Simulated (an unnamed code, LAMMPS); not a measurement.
# How settings change the result for regrown after partial melting: SiC with 20 % Si on C sites, (100) (192 atoms), part 3 of 3

Aim: see how far forces, energy and pressure of regrown after partial melting: SiC with 20 % Si on C sites, (100) (192 atoms) move when the settings change, and what each change costs. A setting counts as converged where the r.m.s. difference of forces stays under 1 % of the r.m.s. force.

unnamed code; Kohn-Sham DFT, PBE, PAW (set soft_2), plane waves.

The cell: 115 Si and 77 C. The network of bonds at the start is that of the classical potential that made the cell.

So far. Step 7 (Support functions medium): Forces differ from the reference by 0.26 meV/Å r.m.s., 0.053 % of their size, well within a tolerance of 1 %; the energy by -1.5 meV/atom. Step 8 (With scf.eigensolver.kind = "davidson"): Forces differ from the reference by 0.009 meV/Å r.m.s., 0.0017 % of their size, well within a tolerance of 1 %. It took 7 min and 14 cycles; the reference's time can't be set against it, since the two runs asked for unlike analyses.

## Step 10: What the reference run shows (continued)

Valence density in the ca plane at fractional y = 0.125, with atoms of C and Si within 0.2 Å of it. It is the smooth field of the valence electrons, not physical close to the nuclei.

Ten even steps from '0' (0.1 e/Å³) to '9' (1.8 e/Å³), each cell a mean:
```
01368742100000121122100000013687410000001478
01489842000000120012110000013799520000002599
01478631000001221012210000013687421000002489
11244321000001222122211000012344211100001344
11111110011111111111111111111111111121111111
11000001133321100000012344210000012344321000
11000001367631000000013688410000012588521000
11000001489841000000013799510000012699731000
11000001489731000000013687410000012588520000
11000001345321000000012344210000012343210000
10011111122110111111111111111112111111001111
00134431110000121122210000012455311000001221
01368842100000121012210000013798420000001210
01489852000000121002100000014898420000001200
12468631000000122112100000013676310000001211
11233211000001111111100001112232110000011222
21111100112221111000011222111111011222111111
31100000246642000000013565210000012466310000
31000001269952000000025897310000013699520000
21000001379852000000025897310000013699520000
10000001246531000000113564210000012465310000
10001111222210000111111221111111111222111111
01123321111000111221110000011233210000001233
```
Columns run along c (16.0 Å, from fractional 0.44 to 1.00 of the cell), rows up along a (8.7 Å). Atoms in or near the plane, at fractional coordinates: C at (0.49, 0.41), C at (0.57, 0.17), Si at (0.66, 0.42), C at (0.74, 0.17), C at (0.83, 0.41), C at (0.91, 0.16), Si at (0.99, 0.41), C at (0.49, 0.92), C at (0.57, 0.65), Si at (0.65, 0.91), C at (0.75, 0.66), C at (0.83, 0.92), C at (0.91, 0.66), C at (0.99, 0.92).

Mean Löwdin charges: C -0.93, Si +0.70 e (they miss 1.1 % of the electrons, so they add up to more than the cell's charge). Within 0.4 eV of the Fermi level the largest share is Si p (62 % of the projected weight).

## Step 11: Structure statistics

These statistics describe the geometry on which the runs were made.

Density 3.15 g/cm³, 11.40 Å³ an atom.

Pair distribution functions g(r), in bins of 0.1 Å:

| r (Å) | total | Si-Si | Si-C | C-C |
| --- | --- | --- | --- | --- |
| 1.75 | 0.00 | 0.00 | 0.00 | 0.00 |
| 1.85 | 3.91 | 0.00 | 8.14 | 0.00 |
| 1.95 | 4.12 | 0.00 | 8.58 | 0.00 |
| 2.05 | 0.00 | 0.00 | 0.00 | 0.00 |
| 2.15 | 0.96 | 2.68 | 0.00 | 0.00 |
| 2.25 | 0.54 | 1.49 | 0.00 | 0.00 |
| 2.35 | 0.00 | 0.00 | 0.00 | 0.00 |
| 2.45 | 0.00 | 0.00 | 0.00 | 0.00 |
| 2.55 | 0.00 | 0.00 | 0.00 | 0.00 |
| 2.65 | 0.00 | 0.00 | 0.00 | 0.00 |
| 2.75 | 0.00 | 0.00 | 0.00 | 0.00 |
| 2.85 | 0.00 | 0.00 | 0.00 | 0.00 |
| 2.95 | 1.80 | 4.22 | 0.02 | 1.73 |
| 3.05 | 2.12 | 3.05 | 0.38 | 5.23 |
| 3.15 | 2.16 | 2.28 | 0.77 | 6.04 |
| 3.25 | 2.85 | 3.00 | 1.20 | 7.48 |
| 3.35 | 1.50 | 1.32 | 1.70 | 1.27 |
| 3.45 | 0.68 | 0.64 | 0.95 | 0.00 |
| 3.55 | 1.41 | 1.09 | 2.13 | 0.00 |
| 3.65 | 1.97 | 1.31 | 3.13 | 0.00 |
| 3.75 | 1.47 | 1.56 | 1.89 | 0.00 |
| 3.85 | 1.28 | 0.66 | 2.17 | 0.00 |
| 3.95 | 0.73 | 0.42 | 1.21 | 0.00 |
| 4.05 | 0.38 | 0.43 | 0.46 | 0.00 |
| 4.15 | 0.33 | 0.29 | 0.40 | 0.20 |
| 4.25 | 0.44 | 0.63 | 0.16 | 0.84 |
| 4.35 | 0.70 | 0.75 | 0.42 | 1.46 |
| 4.45 | 0.45 | 0.57 | 0.18 | 1.01 |
| 4.55 | 0.39 | 0.46 | 0.36 | 0.34 |
| 4.65 | 0.68 | 0.33 | 1.11 | 0.19 |
| 4.75 | 0.96 | 0.43 | 1.47 | 0.60 |
| 4.85 | 1.03 | 1.00 | 1.26 | 0.45 |
| 4.95 | 1.19 | 0.99 | 1.65 | 0.24 |
| 5.05 | 0.84 | 0.86 | 1.11 | 0.02 |
| 5.15 | 0.40 | 0.66 | 0.32 | 0.04 |
| 5.25 | 0.62 | 1.05 | 0.37 | 0.40 |
| 5.35 | 1.61 | 1.84 | 0.89 | 3.26 |
| 5.45 | 1.83 | 1.78 | 1.13 | 4.00 |
| 5.55 | 1.60 | 1.81 | 1.21 | 2.29 |
| 5.65 | 1.60 | 1.69 | 1.46 | 1.80 |
| 5.75 | 1.56 | 1.60 | 1.46 | 1.78 |
| 5.85 | 1.02 | 1.16 | 1.16 | 0.29 |
| 5.95 | 0.66 | 0.61 | 0.82 | 0.25 |
| 6.05 | 0.50 | 0.46 | 0.55 | 0.47 |

Local excerpt of 10 atoms (numbers count through the whole input) about C70, which bears the longest force; x, y, z are measured from there.

| atom | x | y | z | distance (Å) | Löwdin charge (e) | Fx | Fy | Fz (eV/Å) |
| --- | --- | --- | --- | --- | --- | --- | --- | --- |
| C70 | 0.00 | 0.00 | 0.00 | 0.00 | -0.95 | -0.59 | 1.27 | 0.90 |
| Si69 | -1.04 | -0.92 | -1.24 | 1.86 | 0.59 | 0.62 | 1.15 | 0.20 |
| Si79 | -1.07 | 1.07 | 1.13 | 1.89 | 1.03 | 0.11 | -0.12 | -0.47 |
| Si137 | 0.91 | -1.12 | 1.22 | 1.89 | 0.85 | 0.05 | 0.58 | -0.40 |
| Si131 | 1.02 | 1.18 | -1.07 | 1.89 | 0.82 | -0.65 | -0.98 | -0.81 |
| C68 | -2.17 | 2.07 | -0.08 | 3.00 | -0.96 | 0.04 | -0.09 | 0.02 |
| C138 | 2.16 | -0.06 | 2.13 | 3.04 | -0.94 | 0.14 | 0.38 | -0.94 |
| C132 | 2.26 | 2.10 | -0.05 | 3.09 | -0.98 | -0.25 | 0.34 | 0.38 |
| C74 | -2.09 | -0.05 | 2.29 | 3.10 | -0.94 | -0.17 | 0.25 | -0.09 |
| C80 | 0.00 | 2.18 | 2.27 | 3.15 | -0.93 | 0.07 | 0.00 | -0.43 |

## Step 12: Summary of results

```json
{
  "free energy per atom": "-481.3094 eV/atom",
  "pressure": "10.82 GPa",
  "r.m.s. force component": "0.5016 eV/Å",
  "wall time of the 6 DFT runs": "28 min"
}
```

**Reading.** No finished run tests a higher cutoff or a denser k-mesh on its own, so convergence there is open, and in a cell without a clear gap sampling can be the largest error. Of the numerical variants, scf.eigensolver.kind = "davidson" (0.0017 %), support functions high (0.038 %) and support functions medium (0.053 %) stay within 1 % of the reference; Γ point alone (23 %) lies over 1 %. The change to functional LDA moves the forces by 27 meV/Å r.m.s. (5.4 %). Differences between support functions and plane waves include what basis error the plane-wave run still has.

12 levels are partly filled, by over 2 % (on the run's k-points): no clear gap opens at this level.

**Limits.** The geometry was minimised with a classical potential after classical dynamics and isn't relaxed at this level: its force components are 0.50 eV/Å r.m.s. The stress is far from hydrostatic: its diagonal is 17.8, 18.0, -3.4 GPa, compression counted positive. The pressure of 11 GPa belongs to a cell and atoms that aren't relaxed at this level.

Measured cost of this study's runs, whether or not they are used above (Si115C77, 192 atoms), on shared hosts:

| program | run | level | k-mesh | cutoff | hardware | runs | wall time |
| --- | --- | --- | --- | --- | --- | --- | --- |
| unnamed code | SCF and DOS | PBE | 2×2×1 | 420 eV | 8 threads of Arm Neoverse V1 | 2 | 4.4 to 7 min each |
| unnamed code | SCF | PBE, high-accuracy support functions | 2×2×1 | 420 eV | 8 threads of Arm Neoverse V1 | 1 | 7.3 min |
| unnamed code | SCF and DOS (altered settings) | PBE | 1×1×1 | 420 eV | 8 threads of Arm Neoverse V1 | 1 | 39 s |
| unnamed code | SCF and DOS | LDA | 2×2×1 | 420 eV | 8 threads of Arm Neoverse V1 | 1 | 4.3 min |
| unnamed code | SCF | PBE, medium-accuracy support functions | 2×2×1 | 420 eV | 8 threads of Arm Neoverse V1 | 1 | 3.9 min |

[Logs are printed without paths, hosts, clocks, repeated set-up lines and the standing remarks that a program may print on its own settings, such as how far it seeks lower states.]

[Hosts, paths, dates, database ids (printed as entryN), source tags and the programs' standing remarks are cut or masked in the printed files.]
